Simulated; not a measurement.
# KCl(001) slab, 2 layers: phonon inputs changed

Aim: a phonon run on KCl(001) slab, 2 layers at the usual settings, then tests of other inputs against it.

Method: DFT PBE, scalar-relativistic, plane waves, PAW; PAW set soft_1.

This is a report of a sequence of runs, with most program output left out.

## Step 1: The structure

The cell holds 4 atoms: 2 Cl and 2 K. Its edges and angles: a = 4.425 Å, b = 4.425 Å, c = 30.090 Å, α = 90.0°, β = 90.0°, γ = 90.0°. Vacuum lies along c.

## Step 2: Linear response at the zone centre

The cell comes from relaxations at this level that are not shown. The zone centre comes first: it holds the modes that light can see, as far as symmetry allows. The response to a homogeneous field gives the Born charges and the dielectric tensor.

Input file input.yaml:

```yaml
crystal:
  lattice:
    - [3.1288768475, 3.1288768475, 0.0]
    - [-3.1288768475, 3.1288768475, 0.0]
    - [0.0, 0.0, 30.09002742]
  atoms:
    - { symbol: Cl, position: [0.5, 0.5, 0.2146279189] }
    - { symbol: Cl, position: [0.0, 0.0, 0.3219285878] }
    - { symbol: K, position: [0.0, 0.0, 0.2166299311] }
    - { symbol: K, position: [0.5, 0.5, 0.3199265757] }
  periodic: [true, true, false]
kpoints:
  mp_grid: { grid: [4, 4, 1] }
hamiltonian:
  xc: pbe
  pseudopotentials: { kind: paw, paw: { folder: soft_1 } }
scf:
  occupations: { method: fixed }
output:
  eigenvalues: true
phonons:
  method: dfpt
  dielectric: true
```

Started as:

```
> dft run input.yaml --threads 4 --pin off --max-ram 16384MiB --backend cpu --events-out ev --progress --plain --runs-dir out
```

Run time: 42 s. Hardware: 4 threads of Arm Neoverse V2, shared host; peak memory 1.1 GiB.

A gap read on the k-mesh alone can miss the band edges.

Numbers from this step:

```yaml
gap_on_the_k_mesh: 4.959 eV
sum_rule_residual_before_enforcement: 1.69e-4 eV/Å²
miss_of_the_charge_sum_rule: 0.002039 e
estimated_error_of_the_dielectric_tensor: 0.001314
estimated_error_of_the_born_charges: 0.01078 e
point_group: 4/mmm
area_per_atom: 4.895 Å²
highest_optical_mode_at_the_zone_centre_no_lo_to_term: 161.4 cm⁻¹
lowest_optical_zone_centre_mode: 46.38 cm⁻¹
largest_born_charge_third_of_the_trace: -0.9398 e
```

Without the LO-TO term. Patterns of degenerate modes are one choice out of their space. Modes at Γ, with each element's share of the kinetic energy:

```
mode  frequency (cm⁻¹)  symmetry  Cl %  K %
   1               0.0  acoustic    48   52
   2               0.0  acoustic    48   52
   3               0.0  acoustic    48   52
   4              46.4        Eg    47   53
   5              46.4        Eg    47   53
   6             102.4       A1g    14   86
   7             107.9       A1g    86   14
   8             143.5        Eu    52   48
   9             143.5        Eu    52   48
  10             145.2        Eg    53   47
  11             145.2        Eg    53   47
  12             161.4       A2u    52   48
```

Displacements in mode 5 (46.4 cm⁻¹), the largest set to 1:
```
Cl1  0.78 -0.99  0.00
Cl2 -0.78  0.99  0.00
K3   0.78 -1.00  0.00
K4  -0.78  1.00  0.00
```

Displacements in mode 8 (143.5 cm⁻¹), the largest set to 1:
```
Cl1 -0.10  1.00  0.00
Cl2 -0.10  1.00  0.00
K3   0.09 -0.91  0.00
K4   0.09 -0.91  0.00
```

Before it was imposed, the acoustic sum rule was missed by 1.7e-4 eV/Å² and the charge sum rule by 0.0020 e. Small misses are needed for a sound result but don't prove that mesh and cutoff are converged. The lowest optical mode is real, 46.4 cm⁻¹.

## Step 3: Phonons on a q mesh

Stability and thermal properties need the whole zone. Linear response on a 4×4×1 q mesh gives force constants as far as a supercell of that size would, and the tensors from the zone-centre run are typed in so that the long-range dipole term is interpolated apart.

input.yaml, the sections that differ from step 2:

```yaml
phonons:
  method: dfpt
  qmesh: [4, 4, 1]
  temperatures: { t_max: 1000, t_step: 50 }
  qpath:
    path: [[0.0, 0.0, 0.0], [0.0, 0.5, 0.0], [0.5, 0.5, 0.0], [0.0, 0.0, 0.0]]
    npoints: 10
  isolated: true
  non_analytic_term:
    high_frequency_dielectric_tensor: [[1.2907, 0.0, 0.0], [0.0, 1.2907, 0.0], [0.0, 0.0, 1.1263]]
    born_effective_charges:
      - { species: Cl, tensor: [[-1.1728, 0.0, 0.0], [0.0, -1.1728, 0.0], [0.0, 0.0, -0.4737]] }
      - { species: Cl, tensor: [[-1.1728, 0.0, 0.0], [0.0, -1.1728, 0.0], [0.0, 0.0, -0.4737]] }
      - { species: K, tensor: [[1.1728, 0.0, 0.0], [0.0, 1.1728, 0.0], [0.0, 0.0, 0.4737]] }
      - { species: K, tensor: [[1.1728, 0.0, 0.0], [0.0, 1.1728, 0.0], [0.0, 0.0, 0.4737]] }
    source: "zone-centre run at this cell"
# crystal, kpoints, hamiltonian, scf, output: as in step 2
```

Run time: 3.6 min. Hardware: 4 threads; peak memory 1.4 GiB; 14 min of CPU time.

This step gave:

* sum-rule residual before enforcement: 1.92e-4 eV/Å²
* lowest frequency on the path: 0 cm⁻¹
* highest frequency on the path or at a solved wavevector: 187.8 cm⁻¹
* mean frequency: 105.3 cm⁻¹
* lowest mode on the q mesh (acoustic modes at Γ apart): 23.99 cm⁻¹
* zero-point energy per atom: 19.58 meV
* heat capacity at 300 K: 24.32 J/(mol atoms K)
* vibrational entropy at 300 K: 44.79 J/(mol atoms K)

Frequencies (cm⁻¹) solved at each irreducible wavevector; negative means imaginary. Frequencies by wavevector, by row:

```
q in reciprocal lattice units  star  mode 1  mode 2  mode 3  mode 4  mode 10  mode 11  mode 12
                        0 0 0     1       0       0       0    46.4    145.2    145.2    161.4
                     0 0.25 0     4      24    56.3    70.1    75.3    134.7    164.2    186.7
                     0 -0.5 0     2    56.9    56.9    99.3    99.3    140.3    155.4    155.4
                  0.25 0.25 0     4    31.1    51.6    75.7    78.3    146.7      149    159.6
                  0.25 -0.5 0     4    51.1    51.1    83.6    83.6    144.1    148.3    148.3
                  -0.5 -0.5 0     1      46      46    71.6    71.6    149.8    152.5    152.5
```

Symmetry leaves 6 wavevectors to solve. The lowest mode among them, the acoustic zeros apart, lies at q = (0, 0.25, 0) and is real, 24.0 cm⁻¹.

## Step 4: Test: a key typed from memory

The change under test: a key typed from memory. Against the base run the input also has no typed dielectric and Born tensors, no q mesh and a cap on SCF iterations.

This step: DFT PBE, scalar-relativistic, plane waves, PAW.

input.yaml, the sections that differ from step 3:

```yaml
scf:
  occupations: { method: fixed }
  max_iter: 100
phonons:
  method: dfpt
  eigenvector: [2, 2, 2]
# crystal, kpoints, hamiltonian, output: as in step 3
```

Run time: 0.02 s. Hardware: 4 threads; peak memory 0.022 GiB.

The input was rejected at the start.

The program's message: “Error: YAML parse error: error: line 24 column 3: unknown field `eigenvector`, expected one of method, supercell, amplitude, qpath, qmesh, interpolated_qmesh, qpoints, eigenvectors, temperatures, dr2_ …”

A key was misspelt on purpose.

## Step 5: Test: Gaussian smearing 0.01 eV

The change under test: Gaussian smearing 0.01 eV. Smearing changes how the states near the Fermi level or the gap screen a displacement. Against the base run the input also has a 2×2×1 q mesh and no typed dielectric and Born tensors.

This step: DFT PBE, scalar-relativistic, plane waves, PAW; PAW set soft_1.

input.yaml: that of step 4 with these lines changed.

```diff
@@ -17,4 +17,3 @@
 scf:
-  occupations: { method: fixed }
-  max_iter: 100
+  occupations: { method: gaussian, width: 0.01 }
 output:
@@ -23,2 +22,6 @@
   method: dfpt
-  eigenvector: [2, 2, 2]
+  qmesh: [2, 2, 1]
+  temperatures: { t_max: 1000, t_step: 50 }
+  qpath:
+    path: [[0.0, 0.0, 0.0], [0.0, 0.5, 0.0], [0.5, 0.5, 0.0], [0.0, 0.0, 0.0]]
+    npoints: 10
```

Run time: 86 s. Hardware: 4 threads; peak memory 1.4 GiB; 5.3 min of CPU time.

Numbers from this step:

```
sum-rule residual before enforcement                    : 7.80e-5 eV/Å²
lowest frequency on the path                            : -9.547 cm⁻¹
highest frequency on the path or at a solved wavevector : 161.4 cm⁻¹
lowest mode on the q mesh (acoustic modes at Γ apart)   : 46.02 cm⁻¹
```

Frequencies (cm⁻¹) solved at each irreducible wavevector; negative means imaginary. Frequencies by wavevector, by row:

```
q in reciprocal lattice units  star  mode 1  mode 2  mode 3  mode 4  mode 10  mode 11  mode 12
                        0 0 0     1       0       0       0    46.4    145.2    145.2    161.4
                     0 -0.5 0     2    56.9    56.9    99.3    99.3    140.3    155.4    155.4
                  -0.5 -0.5 0     1      46      46    71.6    71.6    149.8    152.5    152.5
```

Without the LO-TO term. Patterns of degenerate modes are one choice out of their space. Modes at Γ, with each element's share of the kinetic energy:

(Unchanged from step 2.)

With Gaussian smearing 0.01 eV the modes at Γ move by less than 0.1 cm⁻¹. The gap is many times the width, so the smearing changes the occupations by next to nothing.

## Step 6: Outcome

```yaml
highest_optical_mode_at_the_zone_centre_no_lo_to_term_base: 161 cm⁻¹
lowest_optical_zone_centre_mode_base: 46.4 cm⁻¹
highest_optical_mode_at_the_zone_centre_no_lo_to_term_gaussian_smearing_0p01_ev: 161 cm⁻¹
lowest_optical_zone_centre_mode_gaussian_smearing_0p01_ev: 46.4 cm⁻¹
```

What this shows: With a key typed from memory the run was refused at the start: a misspelt key. With Gaussian smearing 0.01 eV the modes at Γ move by less than 0.1 cm⁻¹. The gap is many times the width, so the smearing changes the occupations by next to nothing. In a sheet or slab the interpolated bending branch near Γ is rough, since the rotational sum rule isn't imposed. Dielectric tensors refer to the cell with its vacuum. The starting cell was built on a prototype and not taken from a measurement. These are harmonic frequencies at zero temperature: anharmonic shifts, linewidths and thermal expansion are left out.

[Logs are printed without paths, hosts, clocks, repeated set-up lines and the standing remarks that a program may print on its own settings, such as how far it seeks lower states.]

[Hosts, paths, dates, database ids (printed as entryN), source tags and the programs' standing remarks are cut or masked in the printed files.]
